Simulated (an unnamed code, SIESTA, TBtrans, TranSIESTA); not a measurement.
# Transport through Al(111) with the stacking steps - + - + -, part 3 of 4

Aim: how much does the transmission of Al(111) with the stacking steps - + - + - hang on the level of theory? The current runs along the third cell vector; the first and last atoms are layers of the leads.

SIESTA 5.4.2, TranSIESTA 5.4.2, TBtrans 5.4.2 and the unnamed code; PBE, numerical atomic orbitals (DZP), PseudoDojo norm-conserving files converted to PSML; other levels are named step by step (the session's first sound run).

So far, transmission at the Fermi level: step 4 (T(E) at 0 V, case PBE, DZP) 1.17; step 5 (unnamed code, PBE, case plane waves) 1.18. Also open channels of the lead: step 4 1.30.

## 6. Self-consistent junction, 0 V, case energy shift 0.02 Ry

This step: PBE, numerical atomic orbitals (DZP), PseudoDojo norm-conserving files converted to PSML; open system by non-equilibrium Green functions (TranSIESTA 5.4.2).

Changed here: energy shift 0.02 Ry. The energy shift sets how far the orbitals reach: a smaller one gives longer tails, which matter for tunnelling. The electrode was run again at this level first.

DEV.fdf reads:

```
SystemLabel DEV
NumberOfAtoms 18
NumberOfSpecies 1
%block ChemicalSpeciesLabel
  1 13 Al
%endblock ChemicalSpeciesLabel
LatticeConstant 1.0 Ang
%block LatticeVectors
  2.856711 0.000000 0.000000
  1.428356 2.473985 0.000000
  0.000000 0.000000 41.984912
%endblock LatticeVectors
AtomicCoordinatesFormat Ang
%block AtomicCoordinatesAndAtomicSpecies
  0.000000 0.000000 1.166248 1
  1.428356 0.824662 3.498743 1
  2.856711 1.649323 5.831238 1
  0.000000 0.000000 8.163733 1
  1.428356 0.824662 10.496228 1
  2.856711 1.649323 12.828723 1
  1.428356 0.824662 15.161218 1
  2.856711 1.649323 17.493713 1
  1.428356 0.824662 19.826208 1
  2.856711 1.649323 22.158703 1
  1.428356 0.824662 24.491198 1
  2.856711 1.649323 26.823694 1
  0.000000 0.000000 29.156189 1
  1.428356 0.824662 31.488684 1
  2.856711 1.649323 33.821179 1
  0.000000 0.000000 36.153674 1
  1.428356 0.824662 38.486169 1
  2.856711 1.649323 40.818664 1
%endblock AtomicCoordinatesAndAtomicSpecies
XC.Functional GGA
XC.Authors PBE
PAO.BasisSize DZP
PAO.EnergyShift 0.02 Ry
PAO.SplitNorm 0.15
Mesh.Cutoff 250 Ry
ElectronicTemperature 300 K
Spin non-polarized
MaxSCFIterations 200
SCF.MustConverge true
SCF.DM.Tolerance 0.002
SCF.H.Tolerance 0.03 eV
TS.SCF.DM.Tolerance 0.0001
TS.SCF.H.Tolerance 2.205e-04 Ry
SCF.Mixer.Method Pulay
SCF.Mixer.Weight 0.05
SCF.Mixer.History 10
WriteMullikenPop 1
%block kgrid.MonkhorstPack
  10 0 0 0.0
  0 10 0 0.0
  0 0 2 0.0
%endblock kgrid.MonkhorstPack
%block TS.Elecs
  Left
  Right
%endblock TS.Elecs
%block TS.Elec.Left
  HS ELEC.TSHS
  DM-init bulk
  chemical-potential Left
  semi-inf-direction -A3
  electrode-position 1
  bulk true
  Eta 0.0001 eV
  Out-of-core true
  tbt.Out-of-core false
%endblock TS.Elec.Left
%block TS.Elec.Right
  HS ELEC.TSHS
  DM-init bulk
  chemical-potential Right
  semi-inf-direction +A3
  electrode-position end -1
  bulk true
  Eta 0.0001 eV
  Out-of-core true
  tbt.Out-of-core false
%endblock TS.Elec.Right
%block TS.ChemPots
  Left
  Right
%endblock TS.ChemPots
%block TS.ChemPot.Left
  mu V/2
  contour.eq
    begin
      C-Left
      T-Left
    end
%endblock TS.ChemPot.Left
%block TS.Contour.C-Left
  part circle
  from -30.0 eV + V/2 to -10 kT + V/2
  points 25
  method g-legendre
%endblock TS.Contour.C-Left
%block TS.Contour.T-Left
  part tail
  from prev to inf
  points 10
  method g-fermi
%endblock TS.Contour.T-Left
%block TS.ChemPot.Right
  mu -V/2
  contour.eq
    begin
      C-Right
      T-Right
    end
%endblock TS.ChemPot.Right
%block TS.Contour.C-Right
  part circle
  from -30.0 eV - V/2 to -10 kT - V/2
  points 25
  method g-legendre
%endblock TS.Contour.C-Right
%block TS.Contour.T-Right
  part tail
  from prev to inf
  points 10
  method g-fermi
%endblock TS.Contour.T-Right
TS.Elecs.Neglect.Principal true
TS.Contours.Eq.Pole 2.5 eV
%block TS.Contours.nEq
  neq
%endblock TS.Contours.nEq
%block TS.Contour.nEq.neq
  part line
  from -|V|/2 - 5 kT to |V|/2 + 5 kT
  delta 0.02 eV
  method mid-rule
%endblock TS.Contour.nEq.neq
Diag.ParallelOverK true
SaveElectrostaticPotential true
DM.UseSaveDM true
SolutionMethod transiesta
TS.Voltage 0 eV
TS.SCF.dQ.Converge false
TS.Contours.nEq.Eta 0.005 eV
```

On the command line:

```console
OMP_NUM_THREADS=1 mpirun -n 4 siesta DEV.fdf > short.scf0.out
```

What it wrote:

```text
[...]
initatomlists: Number of atoms, orbitals, and projectors:     18   234   324
siesta: k-grid: Number of k-points = 116
ts: Voltage                                         =    0.0000 Volts
Attempting to read DM, EDM from TSDE file... Failed...
Attempting to read DM from file... Failed...
InitMesh: MESH = 24 x 24 x 400 = 230400
[...]
iscf     Eharris(eV)        E_KS(eV)     FreeEng(eV)     dDmax    Ef(eV) dHmax(eV)
[...]
ts-scf:   12    -1326.433625    -1326.433884    -1326.433884  0.000053 -3.947735  0.022735
[...]
ts-scf:   14    -1326.429236    -1326.430485    -1326.430485  0.000036 -3.947735  0.004452
ts-q:    35.098     8.099     0.901     8.099     0.902  0.791E-03
ts-scf:   15    -1326.430440    -1326.430465    -1326.430465  0.000036 -3.947735  0.002809
[...]
SCF Convergence by DM+H criterion
max |DM_out - DM_in|         :     0.0000355240
max |H_out - H_in|      (eV) :     0.0028093803
     Q(TS) - Q(dev)          :     0.0007906408
SCF cycle converged after 15 iterations
Total charge                  [Q]  :     54.00079
Excess charge                [dQ]  :  7.90641E-04
siesta:         Total =   -1133.180704
siesta:         Fermi =      -3.947735
Job completed
```

The open region is not held to a fixed charge; it ends 7.9e-4 electron over neutrality, which is small.

## 7. Transmission at zero bias, case energy shift 0.02 Ry

This step: PBE, numerical atomic orbitals (DZP), PseudoDojo norm-conserving files converted to PSML; open system by non-equilibrium Green functions (TBtrans 5.4.2).

TBT.fdf reads:

```
TS.Voltage 0 eV
%block TBT.k
  18 0 0 0.0
  0 18 0 0.0
  0 0 1 0.0
%endblock TBT.k
%block TBT.Contour.line
  from -1.02 eV to 1.02 eV
  delta 0.04 eV
  method mid-rule
%endblock TBT.Contour.line
TBT.T.Bulk true
TBT.DOS.Gf true
TBT.T.Eig 0
TBT.Elecs.Eta 0.0001 eV
%include DEV.fdf
```

On the command line:

```console
OMP_NUM_THREADS=1 mpirun -n 4 tbtrans TBT.fdf > short.tbt0.out
```

What it wrote:

```text
[set-up: chosen lines alone; mixer, timer, moment and ruler lines and repeats of a warning are left out throughout]
                           *  WELCOME TO TBtrans  *
reinit: Reading from file TBT.fdf
reinit: System Label: DEV
tbt: Number of transport k-points = 164
tbt: Electronic temperature (reference)             =  300.0000 K
tbt: No applied bias
tbt:           >> Electrodes <<
tbt: >> Left
tbt:   Chemical shift                               =    0.000000 eV
tbt:   Electronic temperature                       =  300.000000 K
[...]
tbt:   Electronic temperature                       =  300.000000 K
tbt:   Electrode self-energy imaginary Eta          =  0.1000E-03 eV
ts:              >> TBtrans contour <<
 Left principal cell is perfect!
 Right principal cell is perfect!
Region (12): [A]-device
  [ 4 -- 15 ]
  [ 1 -- 3 ]
  [ 4 -- 6 ]
  [ 16 -- 18 ]
  [ 13 -- 15 ]
Region (4): [TRI] device region
tbt: Estimated file size of DEV.TBT.nc: 7.571 MB
[...]
Currents (ensure entire Fermi function window):
Left -> Right, V [V] / I [A]:  0.00000     V /  0.00000     A
Left -> Right, V [V] / P [W]:  0.00000     V /  0.00000     W
```

One spin. Table of transmission by energy, zero at the Fermi level:

```csv
energy (eV),transmission
-1.000,1.06
-0.960,1.07
-0.880,1.10
-0.840,1.11
-0.800,1.13
-0.720,1.15
-0.680,1.15
-0.640,1.12
-0.560,1.11
-0.520,1.10
-0.440,1.11
-0.400,1.12
-0.360,1.11
-0.280,1.12
-0.240,1.11
-0.200,1.10
-0.120,1.18
-0.080,1.20
-0.040,1.19
0.000,1.17
0.040,1.17
0.080,1.22
0.120,1.21
0.200,1.20
0.240,1.22
0.280,1.23
0.360,1.24
0.400,1.22
0.440,1.25
0.520,1.25
0.560,1.25
0.640,1.23
0.680,1.21
0.720,1.18
0.800,1.21
0.840,1.22
0.880,1.23
0.920,1.23
0.960,1.22
1.000,1.22
```

The conductance is 1.18 G0, within 0.5 % of that of the case PBE, DZP. Per area that is a resistance of 7.7e-4 Ω µm², or 0.0854 fΩ m² once the contact resistance of the lead's 1.330 channels (thermal mean) is taken off.

## 8. The junction at zero bias, case functional LDA

This step: LDA, numerical atomic orbitals (DZP), PseudoDojo norm-conserving files converted to PSML; open system by non-equilibrium Green functions (TranSIESTA 5.4.2).

Changed here: functional LDA. The functional moves the levels of the channel against the Fermi level. The electrode was run again at this level first.

Edit DEV.fdf of step 6 so:

```diff
@@ -33,6 +33,6 @@
 %endblock AtomicCoordinatesAndAtomicSpecies
-XC.Functional GGA
-XC.Authors PBE
+XC.Functional LDA
+XC.Authors PW92
 PAO.BasisSize DZP
-PAO.EnergyShift 0.02 Ry
+PAO.EnergyShift 0.01 Ry
 PAO.SplitNorm 0.15
```

On the command line:

```console
OMP_NUM_THREADS=1 mpirun -n 4 siesta DEV.fdf > lda.scf0.out
```

What it wrote:

```text
[...]
initatomlists: Number of atoms, orbitals, and projectors:     18   234   324
siesta: k-grid: Number of k-points = 116
ts: Voltage                                         =    0.0000 Volts
Attempting to read DM, EDM from TSDE file... Failed...
Attempting to read DM from file... Failed...
InitMesh: MESH = 24 x 24 x 400 = 230400
[...]
iscf     Eharris(eV)        E_KS(eV)     FreeEng(eV)     dDmax    Ef(eV) dHmax(eV)
[...]
ts-scf:   31    -1356.017833    -1356.008366    -1356.008366  0.000270 -5.013922  0.047656
[...]
ts-scf:   33    -1355.997827    -1355.999224    -1355.999224  0.000081 -5.013922  0.004487
ts-q:    35.032     8.038     0.967     8.038     0.963  0.250E-03
ts-scf:   34    -1356.000566    -1355.999888    -1355.999888  0.000013 -5.013922  0.001885
[...]
SCF Convergence by DM+H criterion
max |DM_out - DM_in|         :     0.0000125222
max |H_out - H_in|      (eV) :     0.0018849091
     Q(TS) - Q(dev)          :     0.0002501235
SCF cycle converged after 34 iterations
Total charge                  [Q]  :     54.00025
Excess charge                [dQ]  :  2.50124E-04
siesta:         Total =   -1155.498896
siesta:         Fermi =      -5.013922
Job completed
```

The open region is not held to a fixed charge; it ends 2.5e-4 electron over neutrality, which is small.

## 9. T(E) at 0 V, case functional LDA

This step: LDA, numerical atomic orbitals (DZP), PseudoDojo norm-conserving files converted to PSML; open system by non-equilibrium Green functions (TBtrans 5.4.2).

TBT.fdf is that of step 7.

On the command line:

```console
OMP_NUM_THREADS=1 mpirun -n 4 tbtrans TBT.fdf > lda.tbt0.out
```

What it wrote:

```text
[set-up: chosen lines alone; mixer, timer, moment and ruler lines and repeats of a warning are left out throughout]
                           *  WELCOME TO TBtrans  *
reinit: Reading from file TBT.fdf
reinit: System Label: DEV
tbt: Number of transport k-points = 164
tbt: Electronic temperature (reference)             =  300.0000 K
tbt: No applied bias
tbt:           >> Electrodes <<
tbt: >> Left
tbt:   Chemical shift                               =    0.000000 eV
tbt:   Electronic temperature                       =  300.000000 K
[...]
Overlap          :  S(37,6368)|@R=2 =   0.00
 Right principal cell is extending out with 384 elements:
    Atom 1 connects with atom 3
    Orbital 11 connects with orbital 37
    Hamiltonian value: |H(11,9826)|@R=-2 =  0.647E-07 eV
    Overlap          :  S(11,9826)|@R=-2 =   0.00
Region (12): [A]-device
  [ 4 -- 15 ]
  [ 1 -- 3 ]
  [ 4 -- 7 ]
  [ 16 -- 18 ]
  [ 12 -- 15 ]
Region (4): [TRI] device region
tbt: Estimated file size of DEV.TBT.nc: 7.573 MB
[...]
Currents (ensure entire Fermi function window):
Left -> Right, V [V] / I [A]:  0.00000     V /  0.00000     A
Left -> Right, V [V] / P [W]:  0.00000     V /  0.00000     W
```

One spin. The transmission by energy, zero at the Fermi level:

```csv
energy (eV),transmission
-1.000,1.06
-0.920,1.09
-0.800,1.12
-0.720,1.15
-0.600,1.12
-0.520,1.12
-0.440,1.11
-0.320,1.14
-0.240,1.14
-0.160,1.16
-0.040,1.20
0.000,1.20
0.040,1.18
0.080,1.22
0.160,1.20
0.240,1.24
0.320,1.25
0.400,1.27
0.440,1.24
0.520,1.26
0.600,1.25
0.720,1.21
0.800,1.22
0.880,1.24
0.920,1.23
1.000,1.23
```

The conductance is 1.20 G0, 1.5 % over that of the case PBE, DZP. Per area that is a resistance of 7.6e-4 Ω µm², or 0.0811 fΩ m² once the contact resistance of the lead's 1.343 channels (thermal mean) is taken off.

## 10. The junction at zero bias, case periodic cell

This step: PBE, numerical atomic orbitals (DZP), PseudoDojo norm-conserving files converted to PSML; periodic run of the junction (SIESTA 5.4.2).

Changed here: periodic cell. A periodic run needs no contour and no self-energies in its cycle; at zero bias it agrees with the open one where the leads screen well.

Edit DEV.fdf of step 8 so:

```diff
@@ -33,4 +33,4 @@
 %endblock AtomicCoordinatesAndAtomicSpecies
-XC.Functional LDA
-XC.Authors PW92
+XC.Functional GGA
+XC.Authors PBE
 PAO.BasisSize DZP
@@ -43,6 +43,4 @@
 SCF.MustConverge true
-SCF.DM.Tolerance 0.002
-SCF.H.Tolerance 0.03 eV
-TS.SCF.DM.Tolerance 0.0001
-TS.SCF.H.Tolerance 2.205e-04 Ry
+SCF.DM.Tolerance 0.0001
+SCF.H.Tolerance 0.001 eV
 SCF.Mixer.Method Pulay
@@ -140,5 +138,3 @@
 DM.UseSaveDM true
-SolutionMethod transiesta
-TS.Voltage 0 eV
-TS.SCF.dQ.Converge false
-TS.Contours.nEq.Eta 0.005 eV
+SolutionMethod diagon
+TS.HS.Save true
```

On the command line:

```console
OMP_NUM_THREADS=1 mpirun -n 4 siesta DEV.fdf > periodic.scf0.out
```

What it wrote:

```text
[...]
initatomlists: Number of atoms, orbitals, and projectors:     18   234   324
siesta: k-grid: Number of k-points = 116
Attempting to read DM from file... Failed...
InitMesh: MESH = 24 x 24 x 400 = 230400
[...]
iscf     Eharris(eV)        E_KS(eV)     FreeEng(eV)     dDmax    Ef(eV) dHmax(eV)
[...]
scf:   12    -1133.383981    -1133.383986    -1133.402895  0.000350 -4.597658  0.010552
   scf:   13    -1133.383993    -1133.383992    -1133.402899  0.000050 -4.597713  0.002667
   scf:   14    -1133.383993    -1133.383992    -1133.402900  0.000013 -4.597731  0.001802
   scf:   15    -1133.383997    -1133.383995    -1133.402901  0.000031 -4.597760  0.000695
[...]
SCF Convergence by DM+H criterion
max |DM_out - DM_in|         :     0.0000309634
max |H_out - H_in|      (eV) :     0.0006948630
SCF cycle converged after 15 iterations
siesta:         Total =   -1133.383995
siesta:         Fermi =      -4.597760
Job completed
```

Counted from each run's Fermi level, the end layer's on-site energies lie 6.5e-5 eV from those of the bulk electrode, a small step on average.

## 11. Transmission at zero bias, case periodic cell

This step: PBE, numerical atomic orbitals (DZP), PseudoDojo norm-conserving files converted to PSML; Hamiltonian of the periodic cell between leads' self-energies (TBtrans 5.4.2).

Edit TBT.fdf of step 9 so:

```diff
@@ -1,2 +1,3 @@
 TS.Voltage 0 eV
+TBT.HS DEV.TSHS
 %block TBT.k
```

On the command line:

```console
OMP_NUM_THREADS=1 mpirun -n 4 tbtrans TBT.fdf > periodic.tbt0.out
```

What it wrote:

```text
[set-up: chosen lines alone; mixer, timer, moment and ruler lines and repeats of a warning are left out throughout]
                           *  WELCOME TO TBtrans  *
reinit: Reading from file TBT.fdf
reinit: System Label: DEV
tbt: Number of transport k-points = 164
tbt: Electronic temperature (reference)             =  300.0000 K
tbt: No applied bias
tbt:           >> Electrodes <<
tbt: >> Left
tbt:   Chemical shift                               =    0.000000 eV
tbt:   Electronic temperature                       =  300.000000 K
[...]
Overlap          :  S(37,6368)|@R=2 =   0.00
 Right principal cell is extending out with 384 elements:
    Atom 1 connects with atom 3
    Orbital 11 connects with orbital 37
    Hamiltonian value: |H(11,9826)|@R=-2 =  0.108E-06 eV
    Overlap          :  S(11,9826)|@R=-2 =   0.00
Region (12): [A]-device
  [ 4 -- 15 ]
  [ 1 -- 3 ]
  [ 4 -- 7 ]
  [ 16 -- 18 ]
  [ 12 -- 15 ]
Region (4): [TRI] device region
tbt: Estimated file size of DEV.TBT.nc: 7.573 MB
[...]
Currents (ensure entire Fermi function window):
Left -> Right, V [V] / I [A]:  0.00000     V /  0.00000     A
Left -> Right, V [V] / P [W]:  0.00000     V /  0.00000     W
```

One spin. The transmission by energy, zero at the Fermi level:

energy (eV), transmission and a bar from the least value:
```
   -1.000       1.06 
   -0.960       1.08 ##
   -0.880       1.11 #######
   -0.840       1.10 #####
   -0.800       1.13 ##########
   -0.720       1.15 ###############
   -0.680       1.15 ##############
   -0.640       1.12 ########
   -0.560       1.11 #######
   -0.520       1.10 ######
   -0.440       1.11 ########
   -0.400       1.12 ########
   -0.360       1.11 ########
   -0.280       1.12 #########
   -0.240       1.10 ######
   -0.200       1.10 ######
   -0.120       1.18 ###################
   -0.080       1.20 ######################
   -0.040       1.19 #####################
    0.000       1.17 #################
    0.040       1.17 #################
    0.080       1.21 ########################
    0.120       1.21 ########################
    0.200       1.21 #######################
    0.240       1.22 #########################
    0.280       1.23 ############################
    0.320       1.24 ############################
    0.360       1.23 ############################
    0.400       1.21 ########################
    0.440       1.25 ##############################
    0.520       1.24 #############################
    0.560       1.25 ##############################
    0.640       1.23 ###########################
    0.680       1.21 #######################
    0.720       1.18 ###################
    0.800       1.20 #######################
    0.840       1.21 ########################
    0.880       1.23 ##########################
    0.920       1.23 ###########################
    0.960       1.21 #########################
    1.000       1.22 #########################
```

The conductance is 1.18 G0, within 0.5 % of that of the case PBE, DZP. Per area that is a resistance of 7.7e-4 Ω µm², or 0.0872 fΩ m² once the contact resistance of the lead's 1.330 channels (thermal mean) is taken off.

## 12. Self-consistent junction, 0 V, case basis DZ

This step: PBE, numerical atomic orbitals (DZ), PseudoDojo norm-conserving files converted to PSML; open system by non-equilibrium Green functions (TranSIESTA 5.4.2).

Changed here: basis DZ. A smaller basis is cheaper as a rule and a larger one more complete; the conductance shows what that is worth. The electrode was run again at this level first.

Edit DEV.fdf of step 10 so:

```diff
@@ -35,3 +35,3 @@
 XC.Authors PBE
-PAO.BasisSize DZP
+PAO.BasisSize DZ
 PAO.EnergyShift 0.01 Ry
@@ -43,4 +43,6 @@
 SCF.MustConverge true
-SCF.DM.Tolerance 0.0001
-SCF.H.Tolerance 0.001 eV
+SCF.DM.Tolerance 0.002
+SCF.H.Tolerance 0.03 eV
+TS.SCF.DM.Tolerance 0.0001
+TS.SCF.H.Tolerance 2.205e-04 Ry
 SCF.Mixer.Method Pulay
@@ -138,3 +140,5 @@
 DM.UseSaveDM true
-SolutionMethod diagon
-TS.HS.Save true
+SolutionMethod transiesta
+TS.Voltage 0 eV
+TS.SCF.dQ.Converge false
+TS.Contours.nEq.Eta 0.005 eV
```

On the command line:

```console
OMP_NUM_THREADS=1 mpirun -n 4 siesta DEV.fdf > dz.scf0.out
```

What it wrote:

```text
[...]
initatomlists: Number of atoms, orbitals, and projectors:     18   144   324
siesta: k-grid: Number of k-points = 116
ts: Voltage                                         =    0.0000 Volts
Attempting to read DM, EDM from TSDE file... Failed...
Attempting to read DM from file... Failed...
InitMesh: MESH = 24 x 24 x 400 = 230400
[...]
iscf     Eharris(eV)        E_KS(eV)     FreeEng(eV)     dDmax    Ef(eV) dHmax(eV)
[...]
ts-scf:   27    -1335.672885    -1335.674448    -1335.674448  0.000103 -4.363215  0.012638
[...]
ts-scf:   29    -1335.672587    -1335.671953    -1335.671953  0.000038 -4.363215  0.003427
ts-q:    36.179     9.179    -0.170     9.179    -0.184  0.329E-02
ts-scf:   30    -1335.671385    -1335.671672    -1335.671672  0.000042 -4.363215  0.002235
[...]
SCF Convergence by DM+H criterion
max |DM_out - DM_in|         :     0.0000415855
max |H_out - H_in|      (eV) :     0.0022349343
     Q(TS) - Q(dev)          :     0.0032879208
SCF cycle converged after 30 iterations
Total charge                  [Q]  :     54.00329
Excess charge                [dQ]  :  3.28792E-03
siesta:         Total =   -1127.124231
siesta:         Fermi =      -4.363215
Job completed
```

The open region is not held to a fixed charge; it ends 0.0033 electron over neutrality, which is small.

(Continued in part 4 of 4.)

[Logs are printed without paths, hosts, clocks, repeated set-up lines and the standing remarks that a program may print on its own settings, such as how far it seeks lower states.]

[Hosts, paths, dates, database ids (printed as entryN), source tags and the programs' standing remarks are cut or masked in the printed files.]

[The hand estimate by Mott's formula is printed only where it lies within 25 % of the full integral.]
